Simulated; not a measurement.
# Magnetic state of 1 ML Ni on Os(0001), fcc site, 2 substrate layers from several starts, part 2 of 2

Wanted: the moments of 1 ML Ni on Os(0001), fcc site, 2 substrate layers and the energy of each order that was tried.

Plane-wave spin-polarised DFT; first run at LDA; each input names its own settings.

So far: Set-up; Coarse relaxation; Relaxing the structure.

## 4. Order 1, typed as ferro +

Level of this step: LDA; plane-wave spin-polarised DFT, collinear, PAW, self-consistent single point; PAW set soft_1.

The first start has every moment pointing the same way.

input.yaml reads:

```yaml
crystal:
  lattice:
    - [2.73409997, 0.0, 0.0]
    - [-1.36704998, 2.36780003, 0.0]
    - [0.0, 0.0, 18.234685]
  atoms:
    - { symbol: Os, position: [0.0, 0.0, 0.39022325] }
    - { symbol: Os, position: [0.66666667, 0.33333333, 0.5021135] }
    - { symbol: Ni, position: [0.33333333, 0.66666667, 0.60999425], spin: 1.0 }
magnetization:
  spin_polarized: true
kpoints:
  mp_grid: { grid: [16, 16, 1] }
hamiltonian:
  xc: lda
  pseudopotentials: { kind: paw, paw: { folder: soft_1 }, xc_functional: pbe }
scf:
  occupations: { method: fermi_dirac, width: 0.1 }
checkpoint:
  write: ground.run
  compress: false
  write_wavefunctions: false
  write_every: 100000
```

The run is started by

```bash
> dft run input.yaml --threads 4 --pin off --max-ram 8192MiB --backend cpu --events-out ev --progress --plain --runs-dir out
```

Numbers of over 12 decimals in the logs are rounded to 6 here.

Log:

```text
[...]
Crystal: 3 atoms, lattice volume = 118.048 Å³
Basis set: ecut = 420 eV, 2311 PW (Γ)
Bands: 31, of which v1, the nominal top of the filled ones, is band 25 counted from 1 (24 counted from 0)
Symmetry: 6 space group operations
[...]
k-points: 30 of 256 (time reversal used)
[...]
Starting moments: Σ|m| = 1 μB on 1 of 3 sites
[...]
SCF iter   1: F=—  HF=-28009.345831 eV  |F-HF|=—  |Δ(HF+E_count)|=         —  Δρ=2.24e-2 (↑2.24e-2 ↓2.14e-2)  dr2=4.70e0  dr2_m=2.19e-1  M=0.578 μB ∫|m|=0.698 μB  β_m=0.30  ethr=3.10e-3  ⟨swp⟩=8.8  Hψ=9628  notcnv=0
[...]
SCF iter  15: F=-28009.662379 eV  HF=-28009.662379 eV  |F-HF|=7.01e-9  |Δ(HF+E_count)|=   1.07e-9  Δρ=9.69e-7 (↑9.69e-7 ↓8.46e-7)  dr2=7.41e-9  dr2_m=6.18e-12  M=-0.000 μB ∫|m|=0.000 μB  ethr=2.72e-12  ⟨swp⟩=1.2  Hψ=4983  notcnv=0
SCF 1 converged in 15 iterations: F = -28009.662379 eV  dr2 = 7.41e-9
[...]
Starting moments: Σ|m| = 10 μB on 3 of 3 sites
SCF iter   1: F=—  HF=-28007.827095 eV  |F-HF|=—  |Δ(HF+E_count)|=         —  Δρ=1.50e-1 (↑1.17e-1 ↓1.50e-1)  dr2=3.02e1  dr2_m=1.65e1  M=1.825 μB ∫|m|=1.889 μB  β_m=0.30  ethr=3.10e-3  ⟨swp⟩=8.3  Hψ=9794  notcnv=0
[...]
SCF iter  22: F=-28009.662379 eV  HF=-28009.662379 eV  |F-HF|=9.82e-11  |Δ(HF+E_count)|=  2.55e-11  Δρ=2.22e-7 (↑1.11e-7 ↓2.22e-7)  dr2=6.81e-11  dr2_m=2.35e-11  M=0.000 μB ∫|m|=0.000 μB  ethr=1.00e-12  ⟨swp⟩=1.3  Hψ=5192  notcnv=0
SCF 2 converged in 22 iterations: F = -28009.662379 eV  dr2 = 6.81e-11
[...]
SCF converged after 15 iterations
Magnetization: -0.0000 μB (25.0000 up, 25.0000 down)
Absolute magnetization: 0.0000 μB (∫|ρ↑−ρ↓|, with the PAW one-centre terms)
[...]
Per-site moments (μB) at R_I (Å): [(-6.36043355790871e-8, 1.064100), (5.912327347177514e-7, 1.040411), (-4.621961745491498e-6, 1.040411)]
Free energy (F): -28009.662379 eV
[...]
Internal energy: -28009.536773 eV  (E = F + TS)
E sigma→0 (E₀):  -28009.599576 eV
Entropy (-TS):   -0.125606 eV (-41.869 meV/atom)
Fermi energy:    4.324641 eV
[...]
```

Wall time 19 s (4 threads of Arm Neoverse V1, shared host); peak memory 0.47 GiB.

The site moment vanishes on all atoms.

The run ends non-magnetic by the rule used here (no moment over 0.15 μB; the largest is 0.000).

## 5. Run 2 (antiferro q=(0,1/2,0) +−)

Wavevectors q are in fractions of the reciprocal vectors of the first cell as typed.

Now an order with opposed moments, at the same cutoff and smearing.

The cell is doubled to 6 atoms to hold this order.

input.yaml, the sections that differ from step 4:

```yaml
crystal:
  lattice:
    - [2.73409997, 0.0, 0.0]
    - [-2.73409996, 4.73560006, 0.0]
    - [0.0, 0.0, 18.234685]
  atoms:
    - { symbol: Os, position: [0.0, 0.0, 0.39022325] }
    - { symbol: Os, position: [0.0, 0.5, 0.39022325] }
    - { symbol: Os, position: [0.66666667, 0.166666665, 0.5021135] }
    - { symbol: Os, position: [0.66666667, 0.666666665, 0.5021135] }
    - { symbol: Ni, position: [0.33333333, 0.333333335, 0.60999425], spin: 1.0 }
    - { symbol: Ni, position: [0.33333333, 0.833333335, 0.60999425], spin: -1.0 }
kpoints:
  mp_grid: { grid: [16, 8, 1] }
# magnetization, hamiltonian, scf, checkpoint: as in step 4
```

Log:

```text
[...]
Crystal: 6 atoms, lattice volume = 236.095 Å³
Basis set: ecut = 420 eV, 4599 PW (Γ)
Bands: 62, of which v1, the nominal top of the filled ones, is band 50 counted from 1 (49 counted from 0)
Symmetry: 2 space group operations
[...]
k-points: 41 of 128 (time reversal used)
[...]
Starting moments: Σ|m| = 2 μB on 2 of 6 sites
Starting magnetic order: antiferromagnet; a translation exchanges its spin sublattices: spin-degenerate at every k-point
[...]
SCF iter   1: F=—  HF=-56018.682776 eV  |F-HF|=—  |Δ(HF+E_count)|=         —  Δρ=3.20e-2 (↑3.20e-2 ↓3.20e-2)  dr2=9.27e0  dr2_m=1.61e0  M=0.000 μB ∫|m|=0.772 μB  β_m=0.30  ethr=3.10e-3  ⟨swp⟩=9.2  Hψ=12392  notcnv=0  defer=18
[...]
SCF iter  14: F=-56019.324758 eV  HF=-56019.324758 eV  |F-HF|=7.49e-9  |Δ(HF+E_count)|=   1.37e-9  Δρ=4.49e-7 (↑4.49e-7 ↓4.45e-7)  dr2=7.95e-9  dr2_m=2.94e-11  M=0.000 μB ∫|m|=0.000 μB  ethr=3.19e-11  ⟨swp⟩=1.2  Hψ=6301  notcnv=0
SCF 1 converged in 14 iterations: F = -56019.324758 eV  dr2 = 7.95e-9
[...]
Starting moments: Σ|m| = 20 μB on 6 of 6 sites
SCF iter   1: F=—  HF=-56015.798715 eV  |F-HF|=—  |Δ(HF+E_count)|=         —  Δρ=1.43e-1 (↑1.43e-1 ↓1.25e-1)  dr2=6.02e1  dr2_m=3.30e1  M=2.985 μB ∫|m|=3.684 μB  β_m=0.30  ethr=3.10e-3  ⟨swp⟩=7.8  Hψ=25516  notcnv=0
[...]
SCF iter  26: F=-56019.324758 eV  HF=-56019.324758 eV  |F-HF|=0.00e0  |Δ(HF+E_count)|=  1.46e-11  Δρ=2.30e-7 (↑1.40e-7 ↓2.30e-7)  dr2=1.38e-10  dr2_m=5.37e-11  M=-0.000 μB ∫|m|=0.000 μB  ethr=1.27e-12  ⟨swp⟩=1.2  Hψ=12735  notcnv=0
SCF 2 converged in 26 iterations: F = -56019.324758 eV  dr2 = 1.38e-10
[...]
SCF converged after 14 iterations
Magnetization: 0.0000 μB (50.0000 up, 50.0000 down)
Absolute magnetization: 0.0000 μB (∫|ρ↑−ρ↓|, with the PAW one-centre terms)
[...]
Per-site moments (μB) at R_I (Å): [(-4.749060567391699e-7, 1.064100), (4.749060567391699e-7, 1.064100), (-7.900027811125836e-6, 1.040411), (7.900027811125836e-6, 1.040411), (-2.988951877461999e-6, 1.040411), (2.988951877461999e-6, 1.040411)]
Free energy (F): -56019.324758 eV
[...]
Internal energy: -56019.073545 eV  (E = F + TS)
E sigma→0 (E₀):  -56019.199152 eV
Entropy (-TS):   -0.251213 eV (-41.869 meV/atom)
Fermi energy:    4.324651 eV
[...]
--- Band table (eV; the first three rows and the last of 82) ---
  k-point 0 ↑: bands = [... 46 lower, 3.5540, 3.6407, 4.0457, 4.2719, 4.2719, 4.5283, 5.1349, 5.3866, ... 8 higher]
  k-point 1 ↑: bands = [... 46 lower, 3.5251, 3.6938, 3.9937, 4.2663, 4.2698, 4.3119, 4.8402, 5.0762, ... 8 higher]
  k-point 2 ↑: bands = [... 46 lower, 3.4690, 3.4918, 3.5037, 3.8496, 4.1276, 4.2757, 4.5877, 5.1281, ... 8 higher]
  k-point 40 ↓: bands = [... 46 lower, 3.7131, 3.7131, 4.5975, 4.5975, 4.6682, 4.6682, 5.8918, 5.8918, ... 8 higher]
```

It took 2.6 min on 4 threads; peak memory 1.3 GiB; 10 min of CPU time.

The site moment vanishes on all atoms.

The run ends non-magnetic by the rule used here (no moment over 0.15 μB; the largest is 0.000).

## 6. Outcome

| Property | Result |
| --- | --- |
| lowest state found | non-magnetic |
| starts that kept a moment | 0 of 2 |

What this shows: None of the 2 starts keeps a moment, so these runs find no magnetism at this level; orders in larger cells may still exist. The runs' energies spread over under 0.001 meV an atom.

**Limits.** Only free energies at a smearing of 0.1 eV are compared; with states at the Fermi level the differences shift at zero width. Only 1 distinct collinear end states were compared; further patterns, canted and longer-period orders are not in the ranking.

[Logs and program files are shortened in this print: banners, set-up blocks, solver, clock and traceback lines can be left out without a mark of their own.]

[Logs are printed without paths, hosts, clocks, repeated set-up lines and the standing remarks that a program may print on its own settings, such as how far it seeks lower states.]

[Hosts, paths, dates, database ids (printed as entryN), source tags and the programs' standing remarks are cut or masked in the printed files.]

[Where a cell is said to come from a database of computed structures, the database is the Materials Project.]
